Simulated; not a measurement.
# SnTe (puckered monolayer (GeS type)): band edges against the vacuum level

Wanted: ionisation potential and electron affinity of SnTe (puckered monolayer (GeS type)) from density functionals and G0W0.

Program: an electronic-structure code. Level of theory: density functionals and G0W0, plane waves, PAW, Coulomb interaction cut off across the vacuum. Results are calculated unless marked as measured.

## 1. Set-up

The cell holds 4 atoms: 2 Sn and 2 Te. Its edges and angles: a = 4.559 Å, b = 4.562 Å, c = 29.500 Å, α = 90.0°, β = 90.0°, γ = 90.0°. Vacuum lies along c.

The structure was relaxed with PBE. The runs that relaxed it are not among those shown. Spin-orbit coupling is left out unless a step names it. The default PAW set here is soft_2. Its files were made with PBE. The Coulomb interaction is cut off across the vacuum.

## 2. PBE, 4×4×1 mesh

The cheap functional maps the bands first; the places of the edges decide which points the dearer methods must see.

This step: DFT, PBE, plane waves, PAW.

The input, input.yaml:

```yaml
crystal:
  lattice:
    - [4.5594486497, 0.0, 0.0]
    - [0.0, 4.5616783254, 0.0]
    - [0.0, 0.0, 29.5]
  atoms:
    - { symbol: Sn, position: [0.0553144511, 0.0, 0.5452180727] }
    - { symbol: Te, position: [0.5446855489, 0.5, 0.5535172982] }
    - { symbol: Sn, position: [0.5553144511, 0.5, 0.4547819273] }
    - { symbol: Te, position: [0.0446855489, 0.0, 0.4464827018] }
  periodic: [true, true, false]
kpoints:
  mp_grid: { grid: [4, 4, 1] }
  band_path:
    path: [[0, 0, 0], [0.5, 0, 0], [0.5, 0.5, 0], [0, 0.5, 0], [0, 0, 0]]
    npoints: 10
hamiltonian:
  xc: pbe
scf:
  occupations: { method: fermi_dirac, width: 0.02 }
  n_extra_bands: 5
output:
  eigenvalues: true
  forces: true
  stress: true
  write_density: true
  write_potential: true
  elf: true
  volumetric_format: npy
```

On the command line:

```
$ dft run input.yaml --threads 3 --pin off --max-ram 92160MiB --backend cuda --events-out ev --progress --plain --runs-dir out --devices 1 --max-vram 13GiB
```

Numbers of over 12 decimals in the logs are rounded to 6 here.

Log:

```text
scf.n_extra_bands = 5 over 30 filled bands (N_el = 60.0): the run solves 35 bands
GPUs: using 1 of 1 available (devices: 1).
Engine: dft, x86_64-unknown-linux-gnu
Pseudopotentials: kind: paw
Pseudopotential: Sn, paw, valence charge 14, recommended cutoff 420 eV (normal), Sn.paw
Pseudopotential: Te, paw, valence charge 16, recommended cutoff 420 eV (normal), Te.paw
Functional definition: PBE
  parameter kappa = 0.804
  parameter beta = 0.066725
  exchange = pbe_x(kappa = kappa, mu = beta*pi^2/3)
  correlation = pbe_c(beta = beta)
device memory: the entry about to start is reckoned to put 6.3 GiB on a device that reports 56.5 GiB free (of which the cap on the GPU budget leaves the run 13.0 GiB)
GPU FFT provider: cuFFT
GPU libraries: cuBLAS 13.8.2, cuFFT 12.4.0, cuSOLVER 12.3.4
Crystal: 4 atoms, lattice volume = 613.563 Å³
Basis set: ecut = 420 eV, 11979 PW (Γ), exchange–correlation on 64×64×400 points (8 copies of the dense FFT grid, shifted against one another)
Bands: 35, of which v1, the nominal top of the filled ones, is band 30 counted from 1 (29 counted from 0)
Symmetry: 4 space group operations
Space group: Pmn21 (ITA 31), of the structure as read, at distance tolerance 8.5e-5 Å
k-points: 9 of 16 (time reversal used)
Non-local potential: Sn, projectors of the file, l = 0: 2, l = 1: 2, l = 2: 2, l = 3: 2
Non-local potential: Te, projectors of the file, l = 0: 2, l = 1: 2, l = 2: 2, l = 3: 2
PAW form: soft (Blöchl's): semilocal exchange-correlation on the pseudo side does not see the compensation charge
PAW one-centre angular grid: Sn, 590 points (default); XC on 64 Gauss nodes
PAW one-centre angular grid: Te, 590 points (default); XC on 64 Gauss nodes
Initial density: superposition of atomic densities (neutral atoms: chi_scale 0, normalization atom), corrected by the library's trained network
Initial wavefunctions: pseudopotential atomic-orbital guess
GPU buffer pool allocated for 204800 grid points (all kernels)
GPU transforms: local potential and band sums: pruned to the plane-wave sphere, on 32×32×200
Functional: x = pbe(κ = 0.804, μ = 0.219515), c = pbe(β = 0.066725)
SCF iter   1: F=—  HF=-26009.273301 eV  |F-HF|=—  |Δ(HF+E_count)|=         —  Δρ=8.25e-4  dr2=3.64e-2  ethr=1.77e-3  ⟨swp⟩=16.9  Hψ=2064  notcnv=0
preconditioner: auto → Resta (q_TF=auto, 1.852 Å⁻¹)  ε∞=1.8  [insulator: Δε(μ)=1.462 eV  Ē_g=7.307 eV  σ=0.020 eV  W_gap=1.00  n_scr=60 (ndim 8)  ℏωp=6.7 eV  f_vac=0.748  D(μ)=0.00/eV (n_scr^D=0)  ε∞_Penn≈1.8  vacuum switching on, ρ_ref=3.9e-3 e/Å³]
SCF iter   2: F=—  HF=-26009.263754 eV  |F-HF|=—  |Δ(HF+E_count)|=   9.55e-3  Δρ=5.24e-4  dr2=3.07e-3  ethr=6.07e-5  ⟨swp⟩=5.0  Hψ=869  notcnv=0  defer=9
SCF iter   3: F=—  HF=-26009.263735 eV  |F-HF|=—  |Δ(HF+E_count)|=   1.86e-5  Δρ=2.09e-4  dr2=8.96e-4  ethr=5.11e-6  ⟨swp⟩=3.2  Hψ=790  notcnv=0  defer=9
SCF iter   4: F=—  HF=-26009.264026 eV  |F-HF|=—  |Δ(HF+E_count)|=   2.91e-4  Δρ=6.27e-5  dr2=6.47e-5  ethr=1.49e-6  ⟨swp⟩=2.1  Hψ=378  notcnv=0  defer=9
SCF iter   5: F=—  HF=-26009.264318 eV  |F-HF|=—  |Δ(HF+E_count)|=   2.92e-4  Δρ=2.40e-5  dr2=6.86e-6  ethr=1.08e-7  ⟨swp⟩=3.0  Hψ=459  notcnv=0  defer=9
SCF iter   6: F=—  HF=-26009.264320 eV  |F-HF|=—  |Δ(HF+E_count)|=   1.49e-6  Δρ=8.44e-6  dr2=5.30e-7  ethr=1.14e-8  ⟨swp⟩=3.4  Hψ=665  notcnv=0  defer=8
SCF iter   7: F=-26009.264320 eV  HF=-26009.264320 eV  |F-HF|=4.49e-9  |Δ(HF+E_count)|=   3.30e-7  Δρ=1.77e-6  dr2=2.50e-8  ethr=1.67e-10  ⟨swp⟩=23.6  Hψ=3253  notcnv=0
SCF 1 converged in 7 iterations: F = -26009.264320 eV  dr2 = 2.50e-8
[...]
device memory: the entry about to start is reckoned to put 4.3 GiB on a device that reports 50.6 GiB free (of which the cap on the GPU budget leaves the run 13.0 GiB)
NSCF: frozen V_eff on 41 k-points
SCF converged after 7 iterations
Free energy (F): -26009.264320 eV
Harris-Foulkes:  -26009.264320 eV  (|F-HF|=4.49e-9)
Internal energy: -26009.264320 eV  (E = F + TS)
E sigma→0 (E₀):  -26009.264320 eV
Fermi energy:    -3.803601 eV
--- Per-component energies (eV) ---
  E_band       = -1508.796786
  E_kinetic    = 729.641333
  E_local      = -92049.900728  (includes V_loc(G=0)·N_el)
  E_nonlocal   = -686.130285
  E_hartree    = 46178.881137
  E_xc         = -1013.659620
  E_vxc        = -399.359746  (∫ρ·V_xc dr)
  E_paw        = -17591.315252  (= ΣΔE_a)
  E_vpaw       = -1460.824393  (= ΣTr[D̂ρ^β])
  E_aug_tail   = -0.000388  (compensation charges beyond the density's cutoff)
  E_ewald      = 38423.219483
  E_smearing   = -0.000000  (= −TS)
  E_closure    = -0.000000  (closes the sum)
  Σ components = -26009.264320   (vs F -26009.264320, Δ=0.00e0)
--- Forces (eV/Å), atoms counted from 1 ---
  atom   1  Sn     0.01394025    -0.00000000    -0.03175469
  atom   2  Te    -0.01393751     0.00000000     0.00988992
  atom   3  Sn     0.01394025     0.00000000     0.03175469
  atom   4  Te    -0.01393751    -0.00000000    -0.00988992
  max |Σ_I F_I| component: 5.49e-6 eV/Å
--- 2D stress c σ (N/m, compression-positive) ---
        0.021336      -0.000000       0.000000
       -0.000000      -0.007150       0.000000
        0.000000       0.000000       0.000000
  P = ½ c Tr σ = 0.0071 N/m
--- Band table (eV; the first three rows and the last of 9) ---
  k-point 0: bands = [... 26 lower, -7.1155, -5.9908, -5.9781, -5.1977, -2.7529, -1.2037 (-1.2036°), -0.5581, -0.5487, ... 1 higher]
  k-point 1: bands = [... 26 lower, -6.4020, -5.6317, -5.3710, -4.8779, -2.8158, -2.2927, -2.2278, -1.3089, ... 1 higher]
  k-point 2: bands = [... 26 lower, -5.6029, -5.6029, -4.5613, -4.5613, -3.0575, -3.0575, -3.0284, -3.0284, ... 1 higher]
  k-point 8: bands = [... 26 lower, -7.4980, -7.4980, -6.0649, -6.0649, -1.3993, -1.3993, -0.6972, -0.6972, ... 1 higher]
  ° read free of the cell's end (the report's vacuum.weakly_bound_levels)
```

Run time: 15 s. Hardware: 1 × NVIDIA H100 80GB HBM3 (shared by 6 runs) with 3 threads of AMD EPYC 7R13 (Zen 3), shared host; peak memory 1.2 GiB.

The column dr2 measures how far the density is from self-consistency, as an energy; F and HF (Harris–Foulkes) agree once it is small.

Numbers from this step:

```yaml
filled_bands: 30
gap: 0.7167 eV
valence_top_at: k = (0.400, 0.000, 0.000)
conduction_bottom_at: k = (0.400, 0.000, 0.000)
least_direct_gap: 0.7167 eV
cell_height: 29.5 Å
thickness_between_outer_atoms: 3.158 Å
ionisation_potential_top_face: 4.126 eV
electron_affinity_top_face: 3.409 eV
```

The gap is direct, at (0.400, 0.000, 0.000).

The planar mean of the electrostatic potential energy oscillates, so the rows of the table below give means over windows of 1 Å about each position, cut where the curve ends. Its maxima inside the range that stand out by 2 % of the span (Å: eV): -1.5: -5.36, 0.0: -2.32, 1.5: -5.36. Its minima: -2.1: -7.35, -0.9: -8.06, 0.9: -8.06, 2.1: -7.35.

Planar mean of the electrostatic potential energy against height above the sheet's middle; means over each step:

```tsv
height above the sheet's middle (Å)	planar mean of the electrostatic potential energy (eV)
-6	-3.4e-4
-5	-0.00506
-4	-0.0800
-3	-1.29
-2	-6.18
-1	-6.74
0	-3.28
1	-6.74
2	-6.18
3	-1.29
4	-0.0800
5	-0.00506
6	-3.4e-4
```

## 3. r2SCAN, 6×6×1 mesh

The meta-GGA depends on the orbitals through the kinetic-energy density, which usually opens the gap somewhat.

This step: DFT, r2SCAN, plane waves, PAW.

The input, input.yaml:

```yaml
crystal:
  lattice:
    - [4.5594486497, 0.0, 0.0]
    - [0.0, 4.5616783254, 0.0]
    - [0.0, 0.0, 29.5]
  atoms:
    - { symbol: Sn, position: [0.0553144511, 0.0, 0.5452180727] }
    - { symbol: Te, position: [0.5446855489, 0.5, 0.5535172982] }
    - { symbol: Sn, position: [0.5553144511, 0.5, 0.4547819273] }
    - { symbol: Te, position: [0.0446855489, 0.0, 0.4464827018] }
  periodic: [true, true, false]
kpoints:
  mp_grid: { grid: [6, 6, 1] }
  band_path:
    path:
      - [0.0, 0.0, 0.0]
      - [0.5, 0.0, 0.0]
      - [0.5, 0.5, 0.0]
      - [0.0, 0.5, 0.0]
      - [0.4, 0.0, 0.0]
    npoints: 1
hamiltonian:
  xc: r2scan
scf:
  occupations: { method: fixed }
  n_extra_bands: 5
output:
  eigenvalues: true
  forces: true
  stress: true
```

Log:

```text
[...]
GPUs: using 1 of 1 available (devices: 1).
[...]
GPU FFT provider: cuFFT
GPU libraries: cuBLAS 13.8.2, cuFFT 12.4.0, cuSOLVER 12.3.4
Crystal: 4 atoms, lattice volume = 613.563 Å³
Basis set: ecut = 500 eV, 15631 PW (Γ), exchange–correlation on 144×144×864 points (64 copies of the dense FFT grid, shifted against one another)
Bands: 35, of which v1, the nominal top of the filled ones, is band 30 counted from 1 (29 counted from 0)
Symmetry: 4 space group operations
[...]
k-points: 16 of 36 (time reversal used)
[...]
GPU buffer pool allocated for 279936 grid points (all kernels)
[...]
SCF iter   1: F=—  HF=-26067.622364 eV  |F-HF|=—  |Δ(HF+E_count)|=         —  Δρ=1.67e-3  dr2=2.33e-2  dr2_τ=3.11e-3  ethr=1.77e-3  ⟨swp⟩=7.6  Hψ=2436  notcnv=0  defer=39
[...]
atom   1  Sn     0.03032363    -0.00000000    -0.04853791
  atom   2  Te    -0.03032491    -0.00000000    -0.13075511
  atom   3  Sn     0.03032363    -0.00000000     0.04853791
  atom   4  Te    -0.03032491     0.00000000     0.13075511
  max |Σ_I F_I| component: 2.56e-6 eV/Å
--- 2D stress c σ (N/m, compression-positive) ---
       -0.261234      -0.000000       0.000000
       -0.000000      -0.298828      -0.000000
        0.000000       0.000000       0.000000
  P = ½ c Tr σ = -0.2800 N/m
--- Band table (eV; the first three rows and the last of 16) ---
  k-point 0: bands = [... 26 lower, -7.4646, -6.2973, -6.2835, -5.4333, -2.6910, -1.0218 (-1.0218°), -0.4617, -0.4364, ... 1 higher]
  k-point 1: bands = [... 26 lower, -7.0283, -6.1117, -5.5683, -5.5058, -2.7494, -1.4903 (-1.4903°), -1.4254 (-1.4254°), -0.6849, ... 1 higher]
  k-point 2: bands = [... 26 lower, -6.4924, -5.7349, -5.5240, -4.4827, -2.9520, -2.8797, -2.6241, -2.0070, ... 1 higher]
  k-point 15: bands = [... 26 lower, -7.8309, -7.8309, -6.3586, -6.3586, -1.3079, -1.3079, -0.5063, -0.5063, ... 1 higher]
  ° read free of the cell's end (the report's vacuum.weakly_bound_levels)
[key lines of the parts left out:]
SCF converged after 8 iterations
Free energy (F): -26067.636477 eV
Fermi energy:    -4.480787 eV
```

Elapsed: 21 s, on 1 × NVIDIA H100 80GB HBM3 (shared by 6 runs) with 3 threads; peak memory 1.8 GiB.

This step gave:

* gap: 0.8748 eV
* valence top at: k = (0.400, 0.000, 0.000)
* conduction bottom at: k = (0.400, 0.000, 0.000)
* least direct gap: 0.8748 eV
* cell height: 29.5 Å
* thickness between outer atoms: 3.158 Å
* ionisation potential (top face): 4.217 eV
* electron affinity (top face): 3.342 eV

The gap stands +0.16 eV against PBE.

## 4. HSE06, 4×4×1 mesh

The screened hybrid is the usual rung above semilocal functionals: a quarter of exact exchange, cut off beyond a few ångström.

This step: DFT, HSE06, plane waves, PAW.

input.yaml, as its differences from that of step 3:

```diff
@@ -12,3 +12,3 @@
 kpoints:
-  mp_grid: { grid: [6, 6, 1] }
+  mp_grid: { grid: [4, 4, 1] }
   band_path:
@@ -22,3 +22,3 @@
 hamiltonian:
-  xc: r2scan
+  xc: hse06
 scf:
@@ -26,5 +26,4 @@
   n_extra_bands: 5
+  convergence: { dr2_threshold: 1.0e-10 }
 output:
   eigenvalues: true
-  forces: true
-  stress: true
```

Log:

```text
[...]
GPUs: using 1 of 1 available (devices: 1).
[...]
davidson cushion auto → on  (no smearing: the cushion is to keep the highest requested band from converging to the state above it; pin scf.eigensolver.cushion to override)
[...]
GPU FFT provider: cuFFT
GPU libraries: cuBLAS 13.8.2, cuFFT 12.4.0, cuSOLVER 12.3.4
Crystal: 4 atoms, lattice volume = 613.563 Å³
Basis set: ecut = 420 eV, 11979 PW (Γ)
[...]
k-point 0: bands = [... 26 lower, -7.7517, -6.5009, -6.4872, -5.6175, -2.5446, -1.0729, -0.4285, -0.1655, ... 1 higher]
  k-point 1: bands = [... 26 lower, -6.9170, -6.1087, -5.7824, -5.1481, -2.6008, -2.1152, -2.0477, -1.0442, ... 1 higher]
  k-point 2: bands = [... 26 lower, -6.0851, -6.0851, -4.7729, -4.7729, -2.9605, -2.9605, -2.9152, -2.9152, ... 1 higher]
  k-point 8: bands = [... 26 lower, -8.1693, -8.1693, -6.5800, -6.5800, -1.0784, -1.0784, -0.4829, -0.4829, ... 1 higher]
  the weakly bound empty levels are not read free of the cell's end (exact_exchange)
[key lines of the parts left out:]
Free energy (F): -26026.239874 eV
Fermi energy:    -4.772870 eV
```

Wall time 28 s (1 × NVIDIA H100 80GB HBM3 (shared by 6 runs) with 3 threads); peak memory 1.7 GiB; 38 s of CPU time.

This step gave:

```
gap                             : 1.030 eV
valence top at                  : k = (0.400, 0.000, 0.000)
conduction bottom at            : k = (0.400, 0.000, 0.000)
least direct gap                : 1.030 eV
ionisation potential (top face) : 4.333 eV
electron affinity (top face)    : 3.304 eV
```

The gap stands +0.31 eV against PBE.

## 5. PBE0, 4×4×1 mesh

PBE0 differs from HSE06 by long-range exchange, so the pair shows what that tail is worth.

This step: DFT, PBE0, plane waves, PAW.

input.yaml, as its differences from that of step 4:

```diff
@@ -22,3 +22,3 @@
 hamiltonian:
-  xc: hse06
+  xc: pbe0
 scf:
@@ -26,3 +26,2 @@
   n_extra_bands: 5
-  convergence: { dr2_threshold: 1.0e-10 }
 output:
```

Log:

```text
[...]
GPUs: using 1 of 1 available (devices: 1).
[...]
GPU FFT provider: cuFFT
GPU libraries: cuBLAS 13.8.2, cuFFT 12.4.0, cuSOLVER 12.3.4
Crystal: 4 atoms, lattice volume = 613.563 Å³
Basis set: ecut = 420 eV, 11979 PW (Γ)
Bands: 35, of which v1, the nominal top of the filled ones, is band 30 counted from 1 (29 counted from 0)
Symmetry: 4 space group operations
[...]
k-points: 9 of 16 (time reversal used)
[...]
k-point 0: bands = [... 26 lower, -8.1365, -6.8661, -6.8524, -5.9599, -2.2090, -0.7471, -0.2058, 0.1956, ... 1 higher]
  k-point 1: bands = [... 26 lower, -7.2767, -6.4370, -6.1278, -5.4303, -2.2655, -1.8226, -1.7365, -0.6963, ... 1 higher]
  k-point 2: bands = [... 26 lower, -6.4081, -6.4081, -5.0539, -5.0539, -2.6709, -2.6709, -2.6340, -2.6340, ... 1 higher]
  k-point 8: bands = [... 26 lower, -8.5770, -8.5770, -6.9399, -6.9399, -0.7228, -0.7228, -0.1405, -0.1405, ... 1 higher]
  the weakly bound empty levels are not read free of the cell's end (exact_exchange)
[key lines of the parts left out:]
Free energy (F): -26022.991065 eV
Fermi energy:    -5.053896 eV
```

The job ended after 49 s (1 × NVIDIA H100 80GB HBM3 (shared by 6 runs) with 3 threads; peak memory 1.7 GiB; 41 s of CPU time).

Numbers from this step:

```
gap                             : 1.399 eV
valence top at                  : k = (0.400, 0.000, 0.000)
conduction bottom at            : k = (0.400, 0.000, 0.000)
least direct gap                : 1.399 eV
ionisation potential (top face) : 4.520 eV
electron affinity (top face)    : 3.121 eV
```

The gap stands +0.68 eV against PBE.

(Continued in part 2 of 2.)

[Paths, hosts, dates, memory and timing lines, banners, echoed tables and standing remarks are left out of the program output.]

[Logs are printed without paths, hosts, clocks, repeated set-up lines and the standing remarks that a program may print on its own settings, such as how far it seeks lower states.]

[Runs of the session that timed out or met a known fault of the program may be left out.]

[Cells called generated may have been cut or substituted from an entry of the Crystallography Open Database or the Materials Project.]

[Hosts, paths, dates, database ids (printed as entryN), source tags and the programs' standing remarks are cut or masked in the printed files.]
